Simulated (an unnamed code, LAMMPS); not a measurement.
# Liquid (Li,Cs)F at 1200 K (134 atoms): cheaper and dearer calculations compared, part 2 of 3

One fixed geometry of liquid (Li,Cs)F at 1200 K (134 atoms) is solved on a ladder of settings. A setting counts as converged where the r.m.s. difference of forces stays under 1 % of the r.m.s. force.

unnamed code; Kohn-Sham DFT, PBE, PAW (set soft_2), plane waves.

The cell: 24 Li, 43 Cs and 67 F. The network of bonds at the start is that of the classical potential that made the cell. The ion parameters were fitted for water, not for melts. Sampling is at Γ alone, for a cell whose shortest periodic width is 16 Å. The levels lack spin–orbit coupling.

So far. Step 4 (Cutoff 600 eV): Forces differ from the reference by 0.23 meV/Å r.m.s., 0.047 % of their size, well within a tolerance of 1 %; the energy by -2.7 meV/atom. It took 85 s and 10 cycles; the reference's time can't be set against it, since the two runs asked for unlike analyses.

## (5) Spin polarised

Spin is switched on, but no starting moments are typed.

File input.yaml:

```yaml
crystal:
  lattice:
    - [15.6676, 0.0, 0.0]
    - [0.0, 15.6676, 0.0]
    - [0.0, 0.0, 15.6676]
  atoms:
    [... the 134 atom lines of step 3 ...]
kpoints:
  mp_grid: { grid: [1, 1, 1] }
hamiltonian:
  xc: pbe
scf:
  occupations: { method: fixed }
output:
  forces: true
  stress: true
  populations: true
  dos:
    method: { smearing: { sigma: 0.1 } }
    de: 0.1
    projected: { site_lists: { Cs: [Cs], F: [F], Li: [Li] } }
  eigenvalues: true
magnetization:
  spin_polarized: true
```

On the command line:

```bash
dft run input.yaml --threads 8 --pin off --max-ram 15872MiB --backend cpu --events-out ev --progress --plain --runs-dir out
```

Numbers of over 12 decimals in the logs are rounded to 6 here.

What it wrote:

```text
[...]
Crystal: 134 atoms, lattice volume = 3845.984 Å³
Basis set: ecut = 420 eV, 75037 PW (Γ), exchange–correlation on 216×216×216 points (8 copies of the dense FFT grid, shifted against one another)
Bands: 598, of which v1, the nominal top of the filled ones, is band 464 counted from 1 (463 counted from 0)
Symmetry: 1 space group operations
[...]
k-points: 1
[...]
SCF iter   1: F=—  HF=-303232.594266 eV  |F-HF|=—  |Δ(HF+E_count)|=         —  Δρ=8.30e-2 (↑8.30e-2 ↓8.30e-2)  dr2=1.43e3  dr2_m=0.00e0  M=0.000 μB ∫|m|=0.000 μB  β_m=0.30  ethr=3.10e-3  ⟨swp⟩=5.0  Hψ=2341  notcnv=0  defer=132
[...]
spin=Collinear: Resta preconditioning applied to the charge; magnetization (m = ρ↑ − ρ↓) channel mixes plain (no charge-response kernel on spin).
SCF iter   2: F=—  HF=-303101.558197 eV  |F-HF|=—  |Δ(HF+E_count)|=    1.31e2  Δρ=2.60e-2 (↑2.60e-2 ↓2.60e-2)  dr2=1.04e2  dr2_m=0.00e0  M=0.000 μB ∫|m|=0.000 μB  β_m=0.29  ethr=3.10e-3  ⟨swp⟩=4.0  Hψ=1469  notcnv=0  defer=130
SCF iter   3: F=—  HF=-303080.766215 eV  |F-HF|=—  |Δ(HF+E_count)|=    2.08e1  Δρ=1.38e-2 (↑1.38e-2 ↓1.38e-2)  dr2=4.56e1  dr2_m=0.00e0  M=0.000 μB ∫|m|=0.000 μB  β_m=0.55  ethr=3.10e-3  ⟨swp⟩=3.0  Hψ=1146  notcnv=0  defer=130
[...]
SCF iter  16: F=—  HF=-303066.795311 eV  |F-HF|=—  |Δ(HF+E_count)|=   1.41e-7  Δρ=1.02e-6 (↑1.02e-6 ↓1.02e-6)  dr2=1.56e-7  dr2_m=0.00e0  M=0.000 μB ∫|m|=0.000 μB  β_m=0.82  ethr=7.62e-11  ⟨swp⟩=2.0  Hψ=911  notcnv=0  defer=132
SCF iter  17: F=-303066.795311 eV  HF=-303066.795311 eV  |F-HF|=3.02e-8  |Δ(HF+E_count)|=   7.22e-9  Δρ=6.08e-7 (↑6.08e-7 ↓6.08e-7)  dr2=5.12e-8  dr2_m=0.00e0  M=0.000 μB ∫|m|=0.000 μB  ethr=1.08e-11  ⟨swp⟩=19.0  Hψ=3767  notcnv=0
SCF 1 converged in 17 iterations: F = -303066.795311 eV  dr2 = 5.12e-8
[...]
SCF converged after 17 iterations
Magnetization: 0.0000 μB (464.0000 up, 464.0000 down)
Absolute magnetization: 0.0000 μB (∫|ρ↑−ρ↓|)
[...]
Per-site moments (μB) at R_I (Å): [(0.0, 0.843783), (0.0, 0.817806), (0.0, 0.814897), (0.0, 0.794832), (0.0, 0.810082), (0.0, 0.778443), (0.0, 0.792965), (0.0, 0.811339), [...]
Free energy (F): -303066.795311 eV
[...]
Internal energy: -303066.795311 eV  (E = F + TS)
E sigma→0 (E₀):  -303066.795311 eV
Fermi energy:    0.999791 eV
[...]
Σ components = -303066.795311   (vs F -303066.795311, Δ=0.00e0)
--- Forces (eV/Å), atoms counted from 1 ---
  atom   1  Li    -1.34211162    -0.49835197    -0.65470630
  atom   2  Li     0.24299822    -0.14901068    -0.25470128
  atom   3  Li    -0.31748757     0.61936421    -0.24646133
  atom   4  Li    -0.49061718     0.44061107     0.67988535
[...]
atom 134  F      0.20414871     0.26109297    -0.07033311
  max |Σ_I F_I| component: 3.37e-5 eV/Å
--- Stress (GPa, compression-positive) ---
       -0.839943      -0.133200       0.087485
       -0.133200      -0.507172       0.167423
        0.087485       0.167423      -0.642242
  P = ⅓ Tr σ = -0.6631 GPa (-6.631 kbar)
--- Band table (eV) ---
[...]
--- Löwdin populations: 134 sites ---
  site symbol       q [e]    m [muB]
     0     Li      2.2488     0.0000
     1     Li      2.2264     0.0000
     2     Li      2.2257     0.0000
[...]
133      F      7.7890     0.0000
  spilling = 0.007001 (of n_electrons = 928.000000)
```

Wall time 75 s (8 threads of Arm Neoverse V2, shared host); peak memory 6.5 GiB.

The program notes that spin was on with no starting moments.

Forces differ from the reference by 0.005 meV/Å r.m.s., 9.0e-4 % of their size. The run ended on the unpolarised solution; from a start without moments that doesn't show that none is preferred.

Read from the output:

```
free energy                                      : -303066.7953 eV
free energy per atom                             : -2261.6925 eV/atom
SCF cycles                                       : 17
pressure                                         : -0.6631 GPa
r.m.s. force component                           : 0.4971 eV/Å
longest force                                    : 2.07 eV/Å
Fermi energy                                     : 0.9998 eV
gap (highest filled to lowest empty level) : 3.674 eV
spilling of the projection                       : 0.007001
```

Length of the force by element and coordination:

| element | coordination | atoms | mean length of the force (eV/Å) | spread | least | most |
| --- | --- | --- | --- | --- | --- | --- |
| Cs | all | 43 | 0.780 | 0.404 | 0.245 | 2.07 |
| Cs | 3 | 1 | 0.672 | 0 | 0.672 | 0.672 |
| Cs | 4 | 11 | 0.771 | 0.360 | 0.292 | 1.46 |
| Cs | 5 | 15 | 0.648 | 0.305 | 0.245 | 1.34 |
| Cs | 6 | 12 | 0.967 | 0.518 | 0.292 | 2.07 |
| Cs | 7 | 4 | 0.773 | 0.267 | 0.449 | 1.14 |
| F | all | 67 | 0.765 | 0.320 | 0.152 | 1.54 |
| F | 2 | 1 | 0.757 | 0 | 0.757 | 0.757 |
| F | 3 | 1 | 0.602 | 0 | 0.602 | 0.602 |
| F | 4 | 27 | 0.760 | 0.330 | 0.152 | 1.54 |
| F | 5 | 33 | 0.806 | 0.324 | 0.286 | 1.38 |
| F | 6 | 5 | 0.557 | 0.179 | 0.236 | 0.739 |
| Li | all | 24 | 0.848 | 0.342 | 0.302 | 1.57 |
| Li | 3 | 10 | 0.920 | 0.334 | 0.302 | 1.57 |
| Li | 4 | 14 | 0.797 | 0.339 | 0.326 | 1.57 |

Löwdin charges by element and coordination (they lack the spilled electrons, 0.048 e an atom on average):

| element | coordination | atoms | mean charge (e) | spread | least | most |
| --- | --- | --- | --- | --- | --- | --- |
| Cs | all | 43 | 0.931 | 0.0132 | 0.907 | 0.969 |
| Cs | 3 | 1 | 0.938 | 0 | 0.938 | 0.938 |
| Cs | 4 | 11 | 0.929 | 0.0105 | 0.908 | 0.952 |
| Cs | 5 | 15 | 0.932 | 0.013 | 0.907 | 0.95 |
| Cs | 6 | 12 | 0.933 | 0.0164 | 0.913 | 0.969 |
| Cs | 7 | 4 | 0.924 | 0.0061 | 0.918 | 0.933 |
| F | all | 67 | -0.778 | 0.0107 | -0.801 | -0.752 |
| F | 2 | 1 | -0.778 | 0 | -0.778 | -0.778 |
| F | 3 | 1 | -0.789 | 0 | -0.789 | -0.789 |
| F | 4 | 27 | -0.780 | 0.0116 | -0.801 | -0.760 |
| F | 5 | 33 | -0.777 | 0.0098 | -0.800 | -0.752 |
| F | 6 | 5 | -0.779 | 0.0107 | -0.793 | -0.766 |
| Li | all | 24 | 0.775 | 0.0174 | 0.745 | 0.816 |
| Li | 3 | 10 | 0.784 | 0.0151 | 0.756 | 0.816 |
| Li | 4 | 14 | 0.769 | 0.0159 | 0.745 | 0.791 |

Density of states as counts of states in windows of 1 eV (from the Fermi level), total and the larger projections:

| from (eV) | to (eV) | total up | total down | F p | Cs p |
| --- | --- | --- | --- | --- | --- |
| -14 | -9 | 0.0 | 0.0 | 0.0 | 0.0 |
| -9 | -8 | 1.0 | 1.0 | 0.1 | 2.0 |
| -8 | -7 | 22.4 | 22.4 | 1.2 | 43.1 |
| -7 | -6 | 73.6 | 73.6 | 5.3 | 140.2 |
| -6 | -5 | 30.9 | 30.9 | 2.6 | 58.6 |
| -5 | -4 | 1.0 | 1.0 | 0.1 | 1.8 |
| -4 | -3 | 0.4 | 0.4 | 0.7 | 0.0 |
| -3 | -2 | 33.0 | 33.0 | 62.0 | 1.3 |
| -2 | -1 | 109.0 | 109.0 | 206.3 | 5.4 |
| -1 | 0 | 57.8 | 57.8 | 110.4 | 2.5 |
| 0 | 1 | 0.9 | 0.9 | 1.6 | 0.1 |
| 1 | 3 | 0.0 | 0.0 | 0.0 | 0.0 |
| 3 | 4 | 1.0 | 1.0 | 0.0 | 0.0 |
| 4 | 5 | 10.2 | 10.2 | 0.7 | 0.4 |

With fixed occupations the program's Fermi level is the highest filled level; weight inside the gap is the broadening of levels at its edges.

Between -26 and -14 eV lie 220 more states.

The stored curve holds about 880 of the 928 electrons; the rest, give or take the few that broadening carries across the Fermi level, lie in deeper levels below its range.

The levels nearest the highest filled one (over half full), pooled over k-points and spins:

| level less the highest filled one (eV) | occupation |
| --- | --- |
| -0.0759 | 1 |
| -0.0759 | 1 |
| -0.0387 | 1 |
| -0.0387 | 1 |
| 0 | 1 |
| 0 | 1 |
| 3.67 | 0 |
| 3.67 | 0 |
| 4.22 | 0 |
| 4.22 | 0 |
| 4.35 | 0 |
| 4.35 | 0 |

## (6) R2SCAN+rVV10 (500 eV)

The model changes to r2SCAN+rVV10: the semilocal functional is swapped along with the treatment of dispersion, so the differences belong to both. Besides, the cutoff goes from 420 to 500 eV.

This step: Kohn-Sham DFT, r2SCAN+rVV10, PAW (set soft_2), plane waves (unnamed code).

Edit input.yaml of step 5 so:

```diff
@@ -10,3 +10,4 @@
 hamiltonian:
-  xc: pbe
+  xc: r2scan
+  dispersion: rvv10
 scf:
@@ -22,3 +23 @@
   eigenvalues: true
-magnetization:
-  spin_polarized: true
```

What it wrote:

```text
[...]
Crystal: 134 atoms, lattice volume = 3845.984 Å³
Basis set: ecut = 500 eV, 97569 PW (Γ), exchange–correlation on 512×512×512 points (64 copies of the dense FFT grid, shifted against one another)
Bands: 598, of which v1, the nominal top of the filled ones, is band 464 counted from 1 (463 counted from 0)
Symmetry: 1 space group operations
[...]
k-points: 1
[...]
rVV10 density: all electrons in the spheres
[...]
SCF iter   1: F=—  HF=-303710.118945 eV  |F-HF|=—  |Δ(HF+E_count)|=         —  Δρ=6.09e-3  dr2=1.70e0  dr2_τ=1.70e0  ethr=1.77e-3  ⟨swp⟩=5.0  Hψ=2153  notcnv=0  defer=132
[...]
SCF iter   9: F=—  HF=-303712.872746 eV  |F-HF|=—  |Δ(HF+E_count)|=   5.09e-6  Δρ=3.63e-6  dr2=6.88e-7  dr2_τ=3.72e-8  ethr=8.31e-10  ⟨swp⟩=2.0  Hψ=912  notcnv=0  defer=132
SCF iter  10: F=-303712.872750 eV  HF=-303712.872749 eV  |F-HF|=4.21e-7  |Δ(HF+E_count)|=   3.14e-6  Δρ=1.41e-6  dr2=9.67e-8  dr2_τ=4.23e-9  ethr=1.08e-11  ⟨swp⟩=19.0  Hψ=4389  notcnv=0
SCF 1 converged in 10 iterations: F = -303712.872750 eV  dr2 = 9.67e-8
[...]
SCF converged after 10 iterations
Free energy (F): -303712.872750 eV
[...]
Internal energy: -303712.872750 eV  (E = F + TS)
E sigma→0 (E₀):  -303712.872750 eV
Fermi energy:    0.572619 eV
[...]
Σ components = -303712.872750   (vs F -303712.872750, Δ=0.00e0)
--- Forces (eV/Å), atoms counted from 1 ---
  atom   1  Li    -1.37384785    -0.50597659    -0.68209318
  atom   2  Li     0.23016800    -0.14351840    -0.25813023
  atom   3  Li    -0.33065425     0.62203422    -0.24517810
  atom   4  Li    -0.49621413     0.44148867     0.68813666
[...]
atom 134  F      0.18189061     0.26791531    -0.04504637
  max |Σ_I F_I| component: 2.30e-4 eV/Å
--- Stress (GPa, compression-positive) ---
       -2.010248      -0.134517       0.077776
       -0.134516      -1.652140       0.164304
        0.077776       0.164304      -1.796807
  P = ⅓ Tr σ = -1.8197 GPa (-18.197 kbar)
--- Band table (eV) ---
[...]
--- Löwdin populations: 134 sites ---
  site symbol       q [e]
     0     Li      2.2393
     1     Li      2.2179
     2     Li      2.2165
[...]
133      F      7.8061
  spilling = 0.006432 (of n_electrons = 928.000000)
```

It took 4 min on 8 threads; peak memory 14 GiB; 31 min of CPU time.

Keys that differ from the reference: hamiltonian.dispersion = "rvv10" and hamiltonian.xc = "r2scan".

Forces differ from the reference by 36 meV/Å r.m.s., 7.3 % of their size; the pressure by -1.2 GPa and the gap by +0.51 eV. It took 4 min and 10 cycles; the reference's time can't be set against it, since the two runs asked for unlike analyses.

## (7) Functional r2SCAN (500 eV)

The meta-GGA r2SCAN uses the kinetic energy density as well as the density and its gradient. Besides, the cutoff goes from 420 to 500 eV.

This step: Kohn-Sham DFT, r2SCAN, PAW (set soft_2), plane waves (unnamed code).

Edit input.yaml of step 6 so:

```diff
@@ -11,3 +11,2 @@
   xc: r2scan
-  dispersion: rvv10
 scf:
@@ -19,3 +18,3 @@
   dos:
-    method: { smearing: { sigma: 0.1 } }
+    method: { smearing: { sigma: 0.08 } }
     de: 0.1
```

What it wrote:

```text
[...]
Crystal: 134 atoms, lattice volume = 3845.984 Å³
Basis set: ecut = 500 eV, 97569 PW (Γ), exchange–correlation on 480×480×480 points (64 copies of the dense FFT grid, shifted against one another)
Bands: 598, of which v1, the nominal top of the filled ones, is band 464 counted from 1 (463 counted from 0)
Symmetry: 1 space group operations
[...]
k-points: 1
[...]
SCF iter   1: F=—  HF=-303833.695742 eV  |F-HF|=—  |Δ(HF+E_count)|=         —  Δρ=7.00e-3  dr2=2.13e0  dr2_τ=1.82e0  ethr=1.77e-3  ⟨swp⟩=5.0  Hψ=2154  notcnv=0  defer=131
[...]
SCF iter   9: F=—  HF=-303836.370910 eV  |F-HF|=—  |Δ(HF+E_count)|=   4.13e-6  Δρ=3.04e-6  dr2=5.33e-7  dr2_τ=2.78e-8  ethr=9.77e-10  ⟨swp⟩=2.0  Hψ=912  notcnv=0  defer=132
SCF iter  10: F=-303836.370912 eV  HF=-303836.370912 eV  |F-HF|=1.82e-7  |Δ(HF+E_count)|=   2.14e-6  Δρ=1.48e-6  dr2=8.68e-8  dr2_τ=4.71e-9  ethr=1.08e-11  ⟨swp⟩=21.0  Hψ=4400  notcnv=0
SCF 1 converged in 10 iterations: F = -303836.370912 eV  dr2 = 8.68e-8
[...]
SCF converged after 10 iterations
Free energy (F): -303836.370912 eV
[...]
Internal energy: -303836.370912 eV  (E = F + TS)
E sigma→0 (E₀):  -303836.370912 eV
Fermi energy:    0.588823 eV
[...]
Σ components = -303836.370912   (vs F -303836.370912, Δ=0.00e0)
--- Forces (eV/Å), atoms counted from 1 ---
  atom   1  Li    -1.38046971    -0.50837409    -0.68429842
  atom   2  Li     0.23286023    -0.14146745    -0.26141544
  atom   3  Li    -0.32894429     0.62696296    -0.24498677
  atom   4  Li    -0.49658112     0.44522342     0.69117890
[...]
atom 134  F      0.18846114     0.26837616    -0.05021231
  max |Σ_I F_I| component: 2.93e-4 eV/Å
--- Stress (GPa, compression-positive) ---
       -1.573190      -0.136661       0.079592
       -0.136660      -1.216145       0.166711
        0.079592       0.166711      -1.359120
  P = ⅓ Tr σ = -1.3828 GPa (-13.828 kbar)
--- Band table (eV) ---
[...]
--- Löwdin populations: 134 sites ---
  site symbol       q [e]
     0     Li      2.2377
     1     Li      2.2164
     2     Li      2.2145
[...]
133      F      7.8094
  spilling = 0.006354 (of n_electrons = 928.000000)
```

It took 1.8 min on 8 threads; peak memory 12 GiB; 14 min of CPU time.

Forces differ from the reference by 35 meV/Å r.m.s., 7.0 % of their size; the pressure by -0.72 GPa and the gap by +0.67 eV. It took 1.8 min and 10 cycles; the reference's time can't be set against it, since the two runs asked for unlike analyses.

## (8) Cutoff 500 eV

A higher cutoff tests whether the basis of the reference is converged. It goes from 420 to 500 eV.

This step: Kohn-Sham DFT, PBE, PAW (set soft_2), plane waves (unnamed code).

input.yaml, the sections that differ from step 7:

```yaml
hamiltonian:
  xc: pbe
output:
  forces: true
  stress: true
  populations: true
  dos:
    method: { smearing: { sigma: 0.15 } }
    de: 0.1
    projected: { site_lists: { Cs: [Cs], F: [F], Li: [Li] } }
  eigenvalues: true
basis:
  ecutwfc: "500 eV"
# crystal, kpoints, scf: as in step 7
```

What it wrote:

```text
[...]
Crystal: 134 atoms, lattice volume = 3845.984 Å³
Basis set: ecut = 500 eV, 97569 PW (Γ), exchange–correlation on 240×240×240 points (8 copies of the dense FFT grid, shifted against one another)
Bands: 598, of which v1, the nominal top of the filled ones, is band 464 counted from 1 (463 counted from 0)
Symmetry: 1 space group operations
[...]
k-points: 1
[...]
SCF iter   1: F=—  HF=-303067.152479 eV  |F-HF|=—  |Δ(HF+E_count)|=         —  Δρ=1.63e-3  dr2=1.95e-1  ethr=1.77e-3  ⟨swp⟩=5.0  Hψ=2154  notcnv=0  defer=131
[...]
SCF iter   9: F=—  HF=-303067.107229 eV  |F-HF|=—  |Δ(HF+E_count)|=   6.77e-7  Δρ=2.57e-6  dr2=2.93e-7  ethr=3.55e-10  ⟨swp⟩=2.0  Hψ=911  notcnv=0  defer=132
SCF iter  10: F=-303067.107229 eV  HF=-303067.107229 eV  |F-HF|=8.96e-9  |Δ(HF+E_count)|=   1.97e-8  Δρ=7.53e-7  dr2=3.31e-8  ethr=1.08e-11  ⟨swp⟩=18.0  Hψ=4462  notcnv=0
SCF 1 converged in 10 iterations: F = -303067.107229 eV  dr2 = 3.31e-8
[...]
SCF converged after 10 iterations
Free energy (F): -303067.107229 eV
[...]
Internal energy: -303067.107229 eV  (E = F + TS)
E sigma→0 (E₀):  -303067.107229 eV
Fermi energy:    1.000006 eV
[...]
Σ components = -303067.107229   (vs F -303067.107229, Δ=0.00e0)
--- Forces (eV/Å), atoms counted from 1 ---
  atom   1  Li    -1.34213516    -0.49831131    -0.65462705
  atom   2  Li     0.24294690    -0.14896595    -0.25472192
  atom   3  Li    -0.31747075     0.61942225    -0.24643499
  atom   4  Li    -0.49045171     0.44059614     0.67998635
[...]
atom 134  F      0.20444538     0.26114019    -0.07043251
  max |Σ_I F_I| component: 3.98e-5 eV/Å
--- Stress (GPa, compression-positive) ---
       -0.836459      -0.133244       0.087428
       -0.133244      -0.503911       0.167373
        0.087429       0.167373      -0.639046
  P = ⅓ Tr σ = -0.6598 GPa (-6.598 kbar)
--- Band table (eV) ---
[...]
--- Löwdin populations: 134 sites ---
  site symbol       q [e]
     0     Li      2.2489
     1     Li      2.2265
     2     Li      2.2257
[...]
133      F      7.7880
  spilling = 0.007074 (of n_electrons = 928.000000)
```

Elapsed: 66 s, on 8 threads; peak memory 7.1 GiB.

Forces differ from the reference by 0.18 meV/Å r.m.s., 0.036 % of their size, well within a tolerance of 1 %; the energy by -2.3 meV/atom.

## (9) Accuracy high

The program's preset is set to high. The cutoff stays at 420 eV, so this doesn't test the plane-wave basis.

Edit input.yaml of step 8 so:

```diff
@@ -18,3 +18,3 @@
   dos:
-    method: { smearing: { sigma: 0.15 } }
+    method: { smearing: { sigma: 0.08 } }
     de: 0.1
@@ -22,3 +22,2 @@
   eigenvalues: true
-basis:
-  ecutwfc: "500 eV"
+accuracy: high
```

What it wrote:

```text
[...]
Crystal: 134 atoms, lattice volume = 3845.984 Å³
Basis set: ecut = 420 eV, 75037 PW (Γ), exchange–correlation on 240×240×240 points (8 copies of the dense FFT grid, shifted against one another)
Bands: 598, of which v1, the nominal top of the filled ones, is band 464 counted from 1 (463 counted from 0)
Symmetry: 1 space group operations
[...]
k-points: 1
[...]
SCF iter   1: F=—  HF=-303066.831534 eV  |F-HF|=—  |Δ(HF+E_count)|=         —  Δρ=1.53e-3  dr2=1.94e-1  ethr=1.77e-3  ⟨swp⟩=6.0  Hψ=2154  notcnv=0  defer=131
[...]
SCF iter  11: F=—  HF=-303066.795311 eV  |F-HF|=—  |Δ(HF+E_count)|=  4.07e-10  Δρ=8.30e-7  dr2=1.89e-8  ethr=4.29e-12  ⟨swp⟩=2.0  Hψ=912  notcnv=0
SCF iter  12: F=-303066.795311 eV  HF=-303066.795311 eV  |F-HF|=1.75e-10  |Δ(HF+E_count)|=   3.67e-9  Δρ=1.37e-7  dr2=1.07e-9  ethr=1.00e-12  ⟨swp⟩=4.0  Hψ=2314  notcnv=0
SCF 1 converged in 12 iterations: F = -303066.795311 eV  dr2 = 1.07e-9
[...]
SCF converged after 12 iterations
Free energy (F): -303066.795311 eV
[...]
Internal energy: -303066.795311 eV  (E = F + TS)
E sigma→0 (E₀):  -303066.795311 eV
Fermi energy:    0.999736 eV
[...]
Σ components = -303066.795311   (vs F -303066.795311, Δ=0.00e0)
--- Forces (eV/Å), atoms counted from 1 ---
  atom   1  Li    -1.34211219    -0.49835144    -0.65470602
  atom   2  Li     0.24299669    -0.14900523    -0.25470420
  atom   3  Li    -0.31748495     0.61936566    -0.24646228
  atom   4  Li    -0.49062015     0.44061823     0.67988775
[...]
atom 134  F      0.20414869     0.26108970    -0.07033217
  max |Σ_I F_I| component: 2.19e-5 eV/Å
--- Stress (GPa, compression-positive) ---
       -0.839968      -0.133200       0.087487
       -0.133199      -0.507200       0.167422
        0.087487       0.167422      -0.642270
  P = ⅓ Tr σ = -0.6631 GPa (-6.631 kbar)
--- Band table (eV) ---
[...]
--- Löwdin populations: 134 sites ---
  site symbol       q [e]
     0     Li      2.2488
     1     Li      2.2264
     2     Li      2.2257
[...]
133      F      7.7890
  spilling = 0.007000 (of n_electrons = 928.000000)
```

Run time: 65 s. Hardware: 8 threads; peak memory 5.8 GiB.

Forces differ from the reference by 0.006 meV/Å r.m.s., 0.0012 % of their size, well within a tolerance of 1 %.

## (10) All settings compared

Differences are against the plane-wave reference (Kohn-Sham DFT, PBE, PAW (set soft_2), plane waves), whose r.m.s. force component is 0.497 eV/Å. Energies are set beside the reference only for runs with its functional, potentials and electron count. The program adds a Pulay correction for the finite basis to its stress, so pressure follows the cutoff otherwise than in a code without one. Times are for 8 threads of Arm Neoverse V2, shared host. The reference's time includes grids, which some other runs skip.

| run | Δ force, r.m.s. (meV/Å) | share of r.m.s. force (%) | Δ energy (meV/atom) | Δ pressure (GPa) | Δ gap (eV) | cycles | time | host memory (GiB) |
| --- | --- | --- | --- | --- | --- | --- | --- | --- |
| reference | - | - | - | - | - | 10 | 55 s | 5.6 |
| cutoff 600 eV | 0.235 | 0.0474 | -2.75 | 0.0022 | -1.0e-4 | 10 | 85 s | 9.0 |
| spin polarised § | 0.005 | 9.0e-4 | 0 | 0 | 0 | 17 | 75 s | 6.5 |
| r2SCAN+rVV10 (500 eV) | 36.2 | 7.29 | - | -1.16 | 0.513 | 10 | 4 min | 14 |
| functional r2SCAN (500 eV) | 34.6 | 6.95 | - | -0.720 | 0.667 | 10 | 1.8 min | 12 |
| cutoff 500 eV | 0.182 | 0.0365 | -2.33 | 0.0033 | 1.0e-4 | 10 | 66 s | 7.1 |
| accuracy high | 0.006 | 0.0012 | 0 | 0 | 0 | 12 | 65 s | 5.8 |

§ No starting moments were typed, so this run doesn't test for magnetism.

(Continued in part 3 of 3.)

[Logs are printed without paths, hosts, clocks, repeated set-up lines and the standing remarks that a program may print on its own settings, such as how far it seeks lower states.]

[Hosts, paths, dates, database ids (printed as entryN), source tags and the programs' standing remarks are cut or masked in the printed files.]
